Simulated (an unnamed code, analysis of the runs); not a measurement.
# From contact to tunnelling in a linear Sb chain, part 3 of 5

Aim: how does the conductance of a linear Sb chain fall as one bond is opened?

unnamed code; DFT PBE, plane waves, PAW; relaxation of a chain's period (the session's first sound run).

So far, conductance of the junction (G₀): step 4 (transmission between the leads, stretch of the bond -0.2 Å) 2.93. Also conductance of the lead as this run defines it (G₀): step 3 (bands of the perfect wire) 3.00.

## (5) Transmission between the leads, stretch of the bond 0.3 Å

Level of this step: DFT PBE, plane waves, PAW; transmission of a junction in a chain (unnamed code).

The bond is now opened by 0.3 Å, the other bonds kept.

The cell differs from the one that the last finished run ended in (c 32.631 → 33.131 Å).

Input file input.yaml:

```yaml
crystal:
  lattice:
    - [7.5, 0.0, 0.0]
    - [0.0, 7.5, 0.0]
    - [0.0, 0.0, 33.1310313635]
  atoms:
    - { symbol: Sb, position: [0.5, 0.5, 0.0] }
    - { symbol: Sb, position: [0.5, 0.5, 0.082578754] }
    - { symbol: Sb, position: [0.5, 0.5, 0.165157507] }
    - { symbol: Sb, position: [0.5, 0.5, 0.247736261] }
    - { symbol: Sb, position: [0.5, 0.5, 0.330315015] }
    - { symbol: Sb, position: [0.5, 0.5, 0.412893769] }
    - { symbol: Sb, position: [0.5, 0.5, 0.504527478] }
    - { symbol: Sb, position: [0.5, 0.5, 0.587106231] }
    - { symbol: Sb, position: [0.5, 0.5, 0.669684985] }
    - { symbol: Sb, position: [0.5, 0.5, 0.752263739] }
    - { symbol: Sb, position: [0.5, 0.5, 0.834842493] }
    - { symbol: Sb, position: [0.5, 0.5, 0.917421246] }
kpoints:
  mp_grid: { grid: [1, 1, 4] }
scf:
  occupations: { method: fermi_dirac, width: 0.05 }
hamiltonian:
  xc: pbe
output:
  transmission:
    e_range: [-2, 2]
    de: 0.035
    kmesh: [1, 1]
    reduced_basis: true
    leads: [[11, 0]]
  dos: { projected: true, e_range: [-4, 3] }
  write_potential: true
  write_density: true
  volumetric_format: npy
```

The run is started by

```bash
$ dft run input.yaml --threads 4 --pin off --max-ram 8192MiB --backend cpu --events-out ev --progress --plain --runs-dir out
```

Numbers of over 12 decimals in the logs are rounded to 6 here.

Log:

```text
[...]
Crystal: 12 atoms, lattice volume = 1863.621 Å³
Basis set: ecut = 420 eV, 36471 PW (Γ)
Bands: 108, of which v1, the nominal top of the filled ones, is band 90 counted from 1 (89 counted from 0)
Symmetry: 16 space group operations
[...]
k-points: 3 of 4
[...]
SCF iter   1: F=—  HF=-77799.707231 eV  |F-HF|=—  |Δ(HF+E_count)|=         —  Δρ=2.43e-3  dr2=2.68e-1  ethr=1.77e-3  ⟨swp⟩=6.0  Hψ=1194  notcnv=0  defer=3
[...]
SCF iter   8: F=-77799.628844 eV  HF=-77799.628844 eV  |F-HF|=4.06e-9  |Δ(HF+E_count)|=   4.30e-8  Δρ=5.69e-7  dr2=8.50e-9  ethr=5.56e-11  ⟨swp⟩=11.3  Hψ=976  notcnv=0
SCF 1 converged in 8 iterations: F = -77799.628844 eV  dr2 = 8.50e-9
[...]
transmission: 42 of 252 steps passed
transmission: 84 of 252 steps passed
[...]
transmission: 252 of 252 steps passed
[...]
SCF converged after 8 iterations
Free energy (F): -77799.628844 eV
[...]
Internal energy: -77799.537977 eV  (E = F + TS)
E sigma→0 (E₀):  -77799.583410 eV
Entropy (-TS):   -0.090867 eV (-7.572 meV/atom)
Fermi energy:    -2.016876 eV
[...]
--- Band table (eV) ---
  k-point 0: bands = [... 86 lower, -2.4292, -2.4213, -2.4213, -2.3248, -2.3248, -1.5413, -1.5413, -1.4397, ... 14 higher]
  k-point 1: bands = [... 86 lower, -2.5652, -2.5652, -2.1659, -2.1659, -1.9169, -1.7259, -1.7259, -1.2521, ... 14 higher]
  k-point 2: bands = [... 86 lower, -2.6910, -2.6910, -1.9887, -1.9887, -1.9129, -1.9129, -1.3932, -1.1982, ... 14 higher]
--- Transmission ---
  basis      : 497 plane waves across, 42 finite elements along
  points     : 1, standing for a mesh of 1 x 1
[...]
filled         : 24.5 meV over the level at which it is neutral
    channels       : 3.000000e0 a spin
[...]
junction   : crystal 0 to crystal 0, -0.67 to 29.73 Å
    transmission   : 2.799949e0 a spin
[...]
conductance    : 3.8551e14 S/m² at 300 K (3.8550e14 on every other energy)
[...]
resistance     : 1.7405e-4 Ω µm² beyond half of each lead's own
```

Run time: 45 s. Hardware: 4 threads of Arm Neoverse V1, shared host; peak memory 3.1 GiB.

This step gave:

```yaml
energy_at_zero_smearing: -77799.5834 eV
transmission_at_the_energy_nearest_the_fermi_level_one_spin: 2.800
step_of_the_lead_s_hamiltonian: 26.8 meV
conductance_of_the_junction: 2.799 G₀
```

Table of transmission, one spin by energy, zero at the Fermi level:

energy (eV), transmission, one spin and a bar from the least value:
```
   -2.000       0.93 
   -1.790       0.93 
   -1.615       1.30 ######
   -1.405       1.98 #################
   -1.195       2.30 ######################
   -0.985       2.42 ########################
   -0.810       2.44 ########################
   -0.600       2.51 #########################
   -0.390       2.65 ############################
   -0.215       2.75 #############################
   -0.005       2.80 ##############################
    0.065       2.80 ##############################
    0.205       2.79 ##############################
    0.415       2.75 #############################
    0.590       2.71 #############################
    0.800       2.70 ############################
    1.010       2.70 ############################
    1.185       2.69 ############################
    1.395       2.65 ############################
    1.605       2.55 ##########################
    1.815       2.34 #######################
```

Projected DOS an atom over height of the atomic layer and energy from the Fermi level. Layers: Sb Sb Sb Sb Sb Sb Sb Sb Sb Sb Sb Sb (hydrogen named only where alone); broadened by a Gaussian of 0.15 eV, since few k-points sample the long cell.

Ten even steps from '0' (0.10 states/eV) to '9' (2.58 states/eV), each cell a mean:
```
322343343223
321233332123
232123321232
232233332232
313223322313
323324423323
332424424233
332414414233
333425524333
435245542534
465376673564
776796697677
888873378888
222110011222
000000000000
000000000000
000000000000
000000000000
000000000000
000000000000
000000000000
111110011111
```
Columns: height of the atomic layer (Å) from 5.5e-9 to 30.4 (not evenly spaced); rows upwards: energy from the Fermi level (eV) from -3.98 to 1.47.

The conductance is 2.80 G₀, with 3 channels a spin open in the lead. The conductance is 0.96 times that of the last run that gave one. The lead's Hamiltonian steps by 26.8 meV, which the program calls too much for a lead.

## (6) Conductance and thermopower from T(E)

This step: Landauer integrals over the computed T(E), interpolated linearly between its energies (analysis of the runs above).

Conductance and thermopower are moments of T(E) over the thermal window; sliding the window along E stands for a gate that leaves T(E) rigid.

Numbers from this step:

```
conductance at 300 K, interpolated from T(E) : 2.799 G₀
thermopower at 300 K                         : -0.1905 μV/K
Lorenz number over L0                        : 0.9976
```

T(E) held rigid; rough near sharp steps of T(E). The conductance at 300 K by shift of the leads' level:

```
shift of the leads' level (eV)  conductance at 300 K (G₀)
                         -1.65                       1.14
                         -1.55                       1.58
                         -1.45                       1.88
                         -1.40                       1.98
                         -1.30                       2.15
                         -1.20                       2.29
                         -1.10                       2.37
                         -1.05                       2.40
                         -0.95                       2.42
                         -0.85                       2.44
                         -0.75                       2.46
                         -0.65                       2.49
                         -0.60                       2.51
                         -0.50                       2.57
                         -0.40                       2.64
                         -0.30                       2.70
                         -0.20                       2.75
                         -0.15                       2.77
                         -0.05                       2.79
                          0.05                       2.80
                          0.15                       2.79
                          0.20                       2.79
                          0.30                       2.77
                          0.40                       2.75
                          0.50                       2.73
                          0.60                       2.71
                          0.65                       2.71
                          0.75                       2.70
                          0.85                       2.70
                          0.95                       2.70
                          1.05                       2.70
                          1.10                       2.70
                          1.20                       2.69
                          1.30                       2.67
                          1.40                       2.65
                          1.45                       2.63
                          1.55                       2.58
                          1.65                       2.52
```

T(E) held rigid; rough near sharp steps of T(E). Table of thermopower at 300 K by shift of the leads' level:

```
shift of the leads' level (eV)  thermopower at 300 K (μV/K)
                          -1.6                        -23.9
                          -1.4                        -7.27
                          -1.2                        -3.52
                          -1.0                       -0.794
                          -0.8                       -0.533
                          -0.6                        -1.54
                          -0.4                        -1.83
                          -0.2                        -1.08
                           0.0                       -0.190
                           0.2                        0.391
                           0.4                        0.554
                           0.6                        0.332
                           0.8                       0.0442
                           1.0                       0.0148
                           1.2                        0.327
                           1.4                        0.915
                           1.6                         1.85
```

The two levels move by half the bias each and T(E) is held rigid. Current from the zero-bias T(E) against bias:

```
bias (V)  current from the zero-bias T(E) (μA)
   0.000                                     0
   0.100                                  21.7
   0.200                                  43.3
   0.300                                  64.9
   0.400                                  86.4
   0.500                                   108
   0.600                                   129
   0.700                                   150
   0.800                                   171
   0.900                                   192
   1.000                                   213
   1.100                                   233
   1.200                                   253
   1.300                                   274
   1.400                                   294
   1.500                                   314
   1.600                                   334
   1.700                                   354
   1.800                                   373
   1.900                                   393
   2.000                                   413
```

By hand, Mott's formula: S = −(π²k²T/3e) d ln T/dE, and π²k²T/3e = 7.33 μV/K × eV at 300 K. The computed T is 2.79 at -0.075 eV and 2.80 at +0.065 eV, so d ln T/dE ≈ 0.0278 per eV and S ≈ -0.204 μV/K, against -0.190 from the integrals.

The thermopower is -0.190 μV/K. The Lorenz ratio is 1.00, where the Wiedemann-Franz law gives 1. Moving the level by up to 0.1 eV either way gives -0.61 to 0.15 μV/K.

## (7) The open system, stretch of the bond 0.7 Å

This step: DFT PBE, plane waves, PAW; transmission of a junction in a chain (unnamed code).

The bond is now opened by 0.7 Å, the other bonds kept.

The cell differs from the one that the last finished run ended in (c 33.131 → 33.531 Å).

input.yaml, the sections that differ from step 5:

```yaml
crystal:
  lattice:
    - [7.5, 0.0, 0.0]
    - [0.0, 7.5, 0.0]
    - [0.0, 0.0, 33.5310313635]
  atoms:
    - { symbol: Sb, position: [0.5, 0.5, 0.0] }
    - { symbol: Sb, position: [0.5, 0.5, 0.081593651] }
    - { symbol: Sb, position: [0.5, 0.5, 0.163187303] }
    - { symbol: Sb, position: [0.5, 0.5, 0.244780954] }
    - { symbol: Sb, position: [0.5, 0.5, 0.326374605] }
    - { symbol: Sb, position: [0.5, 0.5, 0.407968256] }
    - { symbol: Sb, position: [0.5, 0.5, 0.510438092] }
    - { symbol: Sb, position: [0.5, 0.5, 0.592031744] }
    - { symbol: Sb, position: [0.5, 0.5, 0.673625395] }
    - { symbol: Sb, position: [0.5, 0.5, 0.755219046] }
    - { symbol: Sb, position: [0.5, 0.5, 0.836812697] }
    - { symbol: Sb, position: [0.5, 0.5, 0.918406349] }
# kpoints, scf, hamiltonian, output: as in step 5
```

Log:

```text
[...]
Crystal: 12 atoms, lattice volume = 1886.121 Å³
Basis set: ecut = 420 eV, 36865 PW (Γ)
Bands: 108, of which v1, the nominal top of the filled ones, is band 90 counted from 1 (89 counted from 0)
Symmetry: 16 space group operations
[...]
k-points: 3 of 4
[...]
basis      : 497 plane waves across, 42 finite elements along
  points     : 1, standing for a mesh of 1 x 1
[...]
filled         : 4.8 meV over the level at which it is neutral
    channels       : 3.000000e0 a spin
[...]
junction   : crystal 0 to crystal 0, -0.67 to 30.13 Å
    transmission   : 1.956905e0 a spin
[...]
conductance    : 2.6913e14 S/m² at 300 K (2.6912e14 on every other energy)
[...]
resistance     : 1.2958e-3 Ω µm² beyond half of each lead's own
[key lines of the parts left out:]
SCF converged after 9 iterations
Free energy (F): -77799.317318 eV
Fermi energy:    -2.064342 eV
```

Wall time 47 s (4 threads); peak memory 3.1 GiB.

The conductance is 1.95 G₀, with 3 channels a spin open in the lead. The conductance is 0.70 times that of the last run that gave one. The lead's Hamiltonian steps by 49.7 meV, which the program calls too much for a lead.

## (8) Transmission between the leads, stretch of the bond 1.2 Å

The bond is now opened by 1.2 Å, the other bonds kept.

The cell differs from the one that the last finished run ended in (c 33.531 → 34.031 Å).

input.yaml, the sections that differ from step 7:

```yaml
crystal:
  lattice:
    - [7.5, 0.0, 0.0]
    - [0.0, 7.5, 0.0]
    - [0.0, 0.0, 34.0310313635]
  atoms:
    - { symbol: Sb, position: [0.5, 0.5, 0.0] }
    - { symbol: Sb, position: [0.5, 0.5, 0.080394839] }
    - { symbol: Sb, position: [0.5, 0.5, 0.160789678] }
    - { symbol: Sb, position: [0.5, 0.5, 0.241184516] }
    - { symbol: Sb, position: [0.5, 0.5, 0.321579355] }
    - { symbol: Sb, position: [0.5, 0.5, 0.401974194] }
    - { symbol: Sb, position: [0.5, 0.5, 0.517630967] }
    - { symbol: Sb, position: [0.5, 0.5, 0.598025806] }
    - { symbol: Sb, position: [0.5, 0.5, 0.678420645] }
    - { symbol: Sb, position: [0.5, 0.5, 0.758815484] }
    - { symbol: Sb, position: [0.5, 0.5, 0.839210322] }
    - { symbol: Sb, position: [0.5, 0.5, 0.919605161] }
# kpoints, scf, hamiltonian, output: as in step 7
```

Log:

```text
[...]
Crystal: 12 atoms, lattice volume = 1914.246 Å³
Basis set: ecut = 420 eV, 37457 PW (Γ)
Bands: 108, of which v1, the nominal top of the filled ones, is band 90 counted from 1 (89 counted from 0)
Symmetry: 16 space group operations
[...]
k-points: 3 of 4
[...]
points     : 1, standing for a mesh of 1 x 1
[...]
filled         : 10.0 meV under the level at which it is neutral
    channels       : 3.000000e0 a spin
[...]
junction   : crystal 0 to crystal 0, -0.67 to 30.63 Å
    transmission   : 8.613734e-1 a spin
[...]
conductance    : 1.1847e14 S/m² at 300 K (1.1848e14 on every other energy)
[...]
resistance     : 6.0210e-3 Ω µm² beyond half of each lead's own
[key lines of the parts left out:]
SCF converged after 10 iterations
Free energy (F): -77799.062221 eV
Fermi energy:    -2.109021 eV
```

It took 48 s on 4 threads; peak memory 3.2 GiB.

The conductance is 0.860 G₀, with 3 channels a spin open in the lead. The conductance is 0.44 times that of the last run that gave one. The lead's Hamiltonian steps by 61.7 meV, which the program calls too much for a lead. The largest term of the program's error estimate is 6 %.

## (9) Transmission, stretch of the bond 1.8 Å

The bond is now opened by 1.8 Å, the other bonds kept.

The cell differs from the one that the last finished run ended in (c 34.031 → 34.631 Å).

Input file input.yaml:

```yaml
crystal:
  lattice:
    - [7.5, 0.0, 0.0]
    - [0.0, 7.5, 0.0]
    - [0.0, 0.0, 34.6310313635]
  atoms:
    - { symbol: Sb, position: [0.5, 0.5, 0.0] }
    - { symbol: Sb, position: [0.5, 0.5, 0.079001958] }
    - { symbol: Sb, position: [0.5, 0.5, 0.158003916] }
    - { symbol: Sb, position: [0.5, 0.5, 0.237005874] }
    - { symbol: Sb, position: [0.5, 0.5, 0.316007831] }
    - { symbol: Sb, position: [0.5, 0.5, 0.395009789] }
    - { symbol: Sb, position: [0.5, 0.5, 0.525988253] }
    - { symbol: Sb, position: [0.5, 0.5, 0.604990211] }
    - { symbol: Sb, position: [0.5, 0.5, 0.683992169] }
    - { symbol: Sb, position: [0.5, 0.5, 0.762994126] }
    - { symbol: Sb, position: [0.5, 0.5, 0.841996084] }
    - { symbol: Sb, position: [0.5, 0.5, 0.920998042] }
kpoints:
  mp_grid: { grid: [1, 1, 4] }
scf:
  occupations: { method: fermi_dirac, width: 0.05 }
hamiltonian:
  xc: pbe
output:
  transmission:
    e_range: [-2, 2]
    de: 0.035
    kmesh: [1, 1]
    reduced_basis: true
    leads: [[11, 0]]
  dos: { projected: true, e_range: [-4, 3] }
  write_potential: true
  write_density: true
  volumetric_format: npy
  elf: true
```

Log:

```text
[...]
Crystal: 12 atoms, lattice volume = 1947.996 Å³
Basis set: ecut = 420 eV, 38163 PW (Γ)
Bands: 108, of which v1, the nominal top of the filled ones, is band 90 counted from 1 (89 counted from 0)
Symmetry: 16 space group operations
[...]
k-points: 3 of 4
[...]
points     : 1, standing for a mesh of 1 x 1
[...]
filled         : 13.2 meV under the level at which it is neutral
    channels       : 3.000000e0 a spin
[...]
junction   : crystal 0 to crystal 0, -0.67 to 31.23 Å
    transmission   : 2.498720e-1 a spin
[...]
conductance    : 3.4408e13 S/m² at 300 K (3.4414e13 on every other energy)
[...]
resistance     : 2.6643e-2 Ω µm² beyond half of each lead's own
[key lines of the parts left out:]
SCF converged after 10 iterations
Free energy (F): -77798.916567 eV
Fermi energy:    -2.149085 eV
```

Wall time 46 s (4 threads); peak memory 3.2 GiB; 2.9 min of CPU time.

The transmission, one spin by energy, zero at the Fermi level:

```
energy (eV)  transmission, one spin
     -2.000                  0.0688
     -1.790                  0.0756
     -1.615                  0.0821
     -1.405                  0.0971
     -1.195                   0.113
     -0.985                   0.132
     -0.810                   0.141
     -0.600                   0.152
     -0.390                   0.175
     -0.215                   0.206
     -0.005                   0.250
      0.205                   0.264
      0.415                   0.257
      0.590                   0.256
      0.800                   0.265
      1.010                   0.282
      1.185                   0.294
      1.360                   0.297
      1.395                   0.297
      1.605                   0.293
      1.815                   0.288
```

The conductance is 0.250 G₀, with 3 channels a spin open in the lead. The conductance is 0.29 times that of the last run that gave one. The lead's Hamiltonian steps by 67.7 meV, which the program calls too much for a lead. The largest term of the program's error estimate is 8 %.

[end of part 3 of 5]

[Logs are printed without paths, hosts, clocks, repeated set-up lines and the standing remarks that a program may print on its own settings, such as how far it seeks lower states.]

[Hosts, paths, dates, database ids (printed as entryN), source tags and the programs' standing remarks are cut or masked in the printed files.]
